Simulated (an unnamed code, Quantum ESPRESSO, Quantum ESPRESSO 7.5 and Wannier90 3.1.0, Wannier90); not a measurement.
# straight Be chain, spacing 2.15 Å: Wannier functions and conductance

How many channels does the wire offer, and does a small Wannier basis get them right? The wire: straight Be chain, spacing 2.15 Å.

Main program and level: Quantum ESPRESSO 7.5 and Wannier90 3.1.0; plane-wave DFT, PBE, GBRV ultrasoft pseudopotentials (cross-check by the unnamed code with PAW datasets).

**1. Starting point**

The cell holds 1 atom: 1 Be. Cell: a = 8.000 Å, b = 8.000 Å, c = 2.150 Å, α = 90.0°, β = 90.0°, γ = 90.0°. Vacuum lies along a and b. The structure's axis is c.

**2. Self-consistent run**

scf.in reads:

```
&control
  prefix = 'scf'
  outdir = './out'
  pseudo_dir = './pseudo'
  calculation = 'scf'
  tprnfor = .true.
/
&system
  ibrav = 0
  nat = 1
  ntyp = 1
  ecutwfc = 34
  ecutrho = 170
  occupations = 'smearing'
  smearing = 'mv'
  degauss = 0.005
/
&electrons
  conv_thr = 1e-07
  mixing_beta = 0.4
  electron_maxstep = 120
  mixing_mode = 'local-TF'
/
ATOMIC_SPECIES
  Be  9.0122  be_pbe_v1.4.uspp.F.UPF
CELL_PARAMETERS angstrom
  8.00000000000000 0.00000000000000 0.00000000000000
  0.00000000000000 8.00000000000000 0.00000000000000
  0.00000000000000 0.00000000000000 2.15000000000000
ATOMIC_POSITIONS crystal
  Be  0.000000000000 0.000000000000 0.000000000000
K_POINTS automatic
  1 1 32 0 0 0
```

The run is started by

```bash
OMP_NUM_THREADS=1 mpirun -n 2 pw.x -nk 2 -in scf.in > scf.out
```

Log:

```text
Program PWSCF v.7.5 starts
[citation notice left out]

     Parallel version (MPI & OpenMP), running on       2 processor cores
     Number of MPI processes:                 2
     Threads/MPI process:                     1

     MPI processes distributed on     1 nodes
[...]
Current dimensions of program PWSCF are:
     Max number of different atomic species (ntypx) = 10
     Max number of k-points (npk) =  40000
     Max angular momentum in pseudopotentials (lmaxx) =  4
     Message from routine setup:
     using ibrav=0 with symmetry is DISCOURAGED, use correct ibrav instead

     K-points division:     npool     =       2
     Subspace diagonalization in iterative solution of the eigenvalue problem:
     a serial algorithm will be used

     G-vector sticks info
     --------------------
     sticks:   dense  smooth     PW     G-vecs:    dense   smooth      PW
     Sum        3093    2469    793                34893    24883    4529

     Using Slab Decomposition

     bravais-lattice index     =            0
     lattice parameter (alat)  =      15.1178  a.u.
     unit-cell volume          =     928.5708 (a.u.)^3
     number of atoms/cell      =            1
     number of atomic types    =            1
     number of electrons       =         4.00
     number of Kohn-Sham states=            6
     kinetic-energy cutoff     =      34.0000  Ry
     charge density cutoff     =     170.0000  Ry
     scf convergence threshold =      1.0E-07
     mixing beta               =       0.4000
     number of iterations used =            8  local-TF  mixing
     Exchange-correlation=  SLA  PW   PBX  PBC
                           (   1   4   3   4   0   0   0)

     celldm(1)=  15.117809  celldm(2)=   0.000000  celldm(3)=   0.000000
     celldm(4)=   0.000000  celldm(5)=   0.000000  celldm(6)=   0.000000

     crystal axes: (cart. coord. in units of alat)
               a(1) = (   1.000000   0.000000   0.000000 )
               a(2) = (   0.000000   1.000000   0.000000 )
               a(3) = (   0.000000   0.000000   0.268750 )

     reciprocal axes: (cart. coord. in units 2 pi/alat)
               b(1) = (  1.000000  0.000000  0.000000 )
               b(2) = (  0.000000  1.000000  0.000000 )
               b(3) = (  0.000000  0.000000  3.720930 )

     PseudoPot. # 1 for Be read from file:
     ./pseudo/be_pbe_v1.4.uspp.F.UPF
     Pseudo is Ultrasoft, Zval =  4.0
     Generated by new atomic code, or converted to UPF format
     Using radial grid of  769 points,  6 beta functions with:
                l(1) =   0
                l(2) =   0
                l(3) =   0
                l(4) =   1
                l(5) =   1
                l(6) =   2
     Q(r) pseudized with 10 coefficients,  rinner =    1.000   1.000   1.000
                                                       1.000   1.000

     atomic species   valence    mass     pseudopotential
     Be                4.00     9.01220     Be( 1.00)

     16 Sym. Ops., with inversion, found

   Cartesian axes

     site n.     atom                  positions (alat units)
         1        Be     tau(   1) = (   0.0000000   0.0000000   0.0000000  )

     number of k points=    17  Marzari-Vanderbilt smearing, width (Ry)=  0.0050
                       cart. coord. in units 2pi/alat
        k(    1) = (   0.0000000   0.0000000   0.0000000), wk =   0.0625000
        k(    2) = (   0.0000000   0.0000000   0.1162791), wk =   0.1250000
        k(    3) = (   0.0000000   0.0000000   0.2325581), wk =   0.1250000
        k(    4) = (   0.0000000   0.0000000   0.3488372), wk =   0.1250000
        k(    5) = (   0.0000000   0.0000000   0.4651163), wk =   0.1250000
        k(    6) = (   0.0000000   0.0000000   0.5813953), wk =   0.1250000
        k(    7) = (   0.0000000   0.0000000   0.6976744), wk =   0.1250000
        k(    8) = (   0.0000000   0.0000000   0.8139535), wk =   0.1250000
        k(    9) = (   0.0000000   0.0000000   0.9302326), wk =   0.1250000
        k(   10) = (   0.0000000   0.0000000   1.0465116), wk =   0.1250000
[...]
k(   17) = (   0.0000000   0.0000000  -1.8604651), wk =   0.0625000

     Dense  grid:    34893 G-vectors     FFT dimensions: (  64,  64,  18)

     Smooth grid:    24883 G-vectors     FFT dimensions: (  60,  60,  15)

     Estimated max dynamical RAM per process >      56.53 MB

     Estimated total dynamical RAM >     104.54 MB

     Initial potential from superposition of free atoms

     starting charge       3.9998, renormalised to       4.0000

     negative rho (up, down):  1.366E-03 0.000E+00
     Starting wfcs are    5 randomized atomic wfcs +    1 random wfcs

     total cpu time spent up to now is        0.3 secs

     per-process dynamical memory:    22.7 Mb

     Self-consistent Calculation

     iteration #  1     ecut=    34.00 Ry     beta= 0.40
     Davidson diagonalization with overlap
     ethr =  1.00E-02,  avg # of iterations =  6.3

     negative rho (up, down):  2.232E-04 0.000E+00

     total cpu time spent up to now is        0.8 secs

     total energy              =     -28.08352987 Ry
     estimated scf accuracy    <       0.07616287 Ry

     iteration #  2     ecut=    34.00 Ry     beta= 0.40
[...]
negative rho (up, down):  4.638E-06 0.000E+00

[...]
total energy              =     -28.06585335 Ry
     estimated scf accuracy    <       0.04402014 Ry

     iteration #  3     ecut=    34.00 Ry     beta= 0.40
[...]
negative rho (up, down):  5.611E-05 0.000E+00

[...]
total energy              =     -28.06941307 Ry
     estimated scf accuracy    <       0.00318887 Ry

     iteration #  4     ecut=    34.00 Ry     beta= 0.40
[...]
negative rho (up, down):  1.713E-04 0.000E+00

[...]
total energy              =     -28.06863288 Ry
     estimated scf accuracy    <       0.00174922 Ry

     iteration #  5     ecut=    34.00 Ry     beta= 0.40
[...]
negative rho (up, down):  1.589E-03 0.000E+00

[...]
total energy              =     -28.06919943 Ry
     estimated scf accuracy    <       0.00015436 Ry

     iteration #  6     ecut=    34.00 Ry     beta= 0.40
[...]
negative rho (up, down):  1.783E-03 0.000E+00

[...]
total energy              =     -28.06930047 Ry
     estimated scf accuracy    <       0.00002150 Ry

     iteration #  7     ecut=    34.00 Ry     beta= 0.40
[...]
negative rho (up, down):  1.804E-03 0.000E+00

[...]
total energy              =     -28.06931128 Ry
     estimated scf accuracy    <       0.00000449 Ry

     iteration #  8     ecut=    34.00 Ry     beta= 0.40
[...]
negative rho (up, down):  1.795E-03 0.000E+00

[...]
total energy              =     -28.06930355 Ry
     estimated scf accuracy    <       0.00000010 Ry

     iteration #  9     ecut=    34.00 Ry     beta= 0.40
[...]
negative rho (up, down):  1.756E-03 0.000E+00

[...]
End of self-consistent calculation

          k = 0.0000 0.0000 0.0000 (  3091 PWs)   bands (ev):

  -102.9427  -6.4039  -2.2395  -2.2395  -0.0780   1.2834

          k = 0.0000 0.0000 0.1163 (  3103 PWs)   bands (ev):

  -102.9430  -6.3814  -2.2087  -2.2087  -0.0479   1.3152

          k = 0.0000 0.0000 0.2326 (  3099 PWs)   bands (ev):

  -102.9424  -6.3139  -2.1162  -2.1162   0.0424   1.4105

          k = 0.0000 0.0000 0.3488 (  3107 PWs)   bands (ev):

  -102.9420  -6.2018  -1.9623  -1.9623   0.1926   1.5694

          k = 0.0000 0.0000 0.4651 (  3115 PWs)   bands (ev):

  -102.9415  -6.0461  -1.7471  -1.7471   0.4024   1.7918

          k = 0.0000 0.0000 0.5814 (  3115 PWs)   bands (ev):

  -102.9405  -5.8479  -1.4709  -1.4709   0.6713   2.0778

[...]
the Fermi energy is    -2.3671 ev

     WARNING: integrated charge=     4.00020324, expected=     4.00000000

!    total energy              =     -28.06930224 Ry
     estimated scf accuracy    <          5.8E-09 Ry
     smearing contrib. (-TS)   =       0.00000082 Ry
     internal energy E=F+TS    =     -28.06930306 Ry

     The total energy is F=E-TS. E is the sum of the following terms:
     one-electron contribution =     -35.06116847 Ry
     hartree contribution      =      12.74822214 Ry
     xc contribution           =      -4.87036541 Ry
     ewald contribution        =      -0.88599132 Ry

     convergence has been achieved in   9 iterations

     Forces acting on atoms (cartesian axes, Ry/au):

     atom    1 type  1   force =     0.00000000    0.00000000    0.00000000

     Total force =     0.000000     Total SCF correction =     0.000000

[...]
=------------------------------------------------------------------------------=
   JOB DONE.
=------------------------------------------------------------------------------=
```

Elapsed: 4.2 s, on 2 MPI ranks of Arm Neoverse V1, shared host; peak memory 0.18 GiB.

Numbers from this step:

- free energy: -381.9023 eV
- Fermi energy: -2.367 eV

The run needed 9 iterations to bring the estimated error under 1e-07 Ry.

**3. Full uniform mesh without symmetry**

Wannier90 needs the states on a whole uniform mesh, listed point by point, without symmetry.

nscf.in reads:

```
&control
  prefix = 'nscf'
  outdir = './out'
  pseudo_dir = './pseudo'
  calculation = 'nscf'
/
&system
  ibrav = 0
  nat = 1
  ntyp = 1
  ecutwfc = 34
  ecutrho = 170
  occupations = 'smearing'
  smearing = 'mv'
  degauss = 0.005
  nosym = .true.
  noinv = .true.
  nbnd = 12
/
&electrons
  conv_thr = 1e-09
  mixing_beta = 0.4
  electron_maxstep = 120
  mixing_mode = 'local-TF'
  diago_full_acc = .true.
/
ATOMIC_SPECIES
  Be  9.0122  be_pbe_v1.4.uspp.F.UPF
CELL_PARAMETERS angstrom
  8.00000000000000 0.00000000000000 0.00000000000000
  0.00000000000000 8.00000000000000 0.00000000000000
  0.00000000000000 0.00000000000000 2.15000000000000
ATOMIC_POSITIONS crystal
  Be  0.000000000000 0.000000000000 0.000000000000
K_POINTS crystal
16
  0.0000000000 0.0000000000 0.0000000000 0.0625
  0.0000000000 0.0000000000 0.0625000000 0.0625
  0.0000000000 0.0000000000 0.1250000000 0.0625
  0.0000000000 0.0000000000 0.1875000000 0.0625
  0.0000000000 0.0000000000 0.2500000000 0.0625
  0.0000000000 0.0000000000 0.3125000000 0.0625
  0.0000000000 0.0000000000 0.3750000000 0.0625
  0.0000000000 0.0000000000 0.4375000000 0.0625
  0.0000000000 0.0000000000 0.5000000000 0.0625
  0.0000000000 0.0000000000 0.5625000000 0.0625
  0.0000000000 0.0000000000 0.6250000000 0.0625
  0.0000000000 0.0000000000 0.6875000000 0.0625
  0.0000000000 0.0000000000 0.7500000000 0.0625
  0.0000000000 0.0000000000 0.8125000000 0.0625
  0.0000000000 0.0000000000 0.8750000000 0.0625
  0.0000000000 0.0000000000 0.9375000000 0.0625
```

The run is started by

```bash
cp -r out/scf.save out/nscf.save
cp out/scf.xml out/nscf.xml
OMP_NUM_THREADS=1 mpirun -n 2 pw.x -nk 1 -in nscf.in > nscf.out
```

Log:

```text
[banner, memory and clock lines left out]
Program PWSCF v.7.5 starts
[citation notice left out]

[...]
bravais-lattice index     =            0
     lattice parameter (alat)  =      15.1178  a.u.
     unit-cell volume          =     928.5708 (a.u.)^3
     number of atoms/cell      =            1
     number of atomic types    =            1
     number of electrons       =         4.00
     number of Kohn-Sham states=           12
     kinetic-energy cutoff     =      34.0000  Ry
     charge density cutoff     =     170.0000  Ry
     Exchange-correlation=  SLA  PW   PBX  PBC
                           (   1   4   3   4   0   0   0)

[...]
PseudoPot. # 1 for Be read from file:
     ./pseudo/be_pbe_v1.4.uspp.F.UPF
     Pseudo is Ultrasoft, Zval =  4.0
     Generated by new atomic code, or converted to UPF format
     Using radial grid of  769 points,  6 beta functions with:
                l(1) =   0
                l(2) =   0
                l(3) =   0
                l(4) =   1
                l(5) =   1
                l(6) =   2
     Q(r) pseudized with 10 coefficients,  rinner =    1.000   1.000   1.000
                                                       1.000   1.000

     atomic species   valence    mass     pseudopotential
     Be                4.00     9.01220     Be( 1.00)

     No symmetry found

[...]
number of k points=    16  Marzari-Vanderbilt smearing, width (Ry)=  0.0050
[...]
Dense  grid:    34893 G-vectors     FFT dimensions: (  64,  64,  18)

     Smooth grid:    24883 G-vectors     FFT dimensions: (  60,  60,  15)

     The potential is recalculated from file :
     ./out/nscf.save/charge-density

     negative rho (up, down):  1.756E-03 0.000E+00
     Starting wfcs are    5 randomized atomic wfcs +    7 random wfcs

     Band Structure Calculation
     Davidson diagonalization with overlap
     c_bands:  2 eigenvalues not converged

     ethr =  2.50E-11,  avg # of iterations = 49.3

     End of band structure calculation

          k = 0.0000 0.0000 0.0000 (  3091 PWs)   bands (ev):

  -102.9415  -6.4034  -2.2390  -2.2390  -0.0777   1.2830   2.6086   2.6086
     2.9452   3.1351   5.4517   5.4517

          k = 0.0000 0.0000 0.2326 (  3099 PWs)   bands (ev):

  -102.9412  -6.3133  -2.1158  -2.1158   0.0427   1.4101   2.7345   2.7345
     3.0723   3.2530   5.5752   5.5752

[...]
the Fermi energy is    -2.3653 ev
     (compare with:    -2.3671 eV, computed in scf)

[...]
```

Wall time 4.8 s (2 MPI ranks); peak memory 0.1 GiB.

Numbers from this step:

- Fermi energy: -2.365 eV

(Continued in part 2 of 5.)

[Logs are printed without paths, hosts, clocks, repeated set-up lines and the standing remarks that a program may print on its own settings, such as how far it seeks lower states.]

[Hosts, paths, dates, database ids (printed as entryN), source tags and the programs' standing remarks are cut or masked in the printed files.]

[Maps of the electrostatic potential energy from the unnamed code leave out the sawtooth potential of an applied field or a dipole correction, so their vacuum need not be flat; planar profiles and work functions include it.]
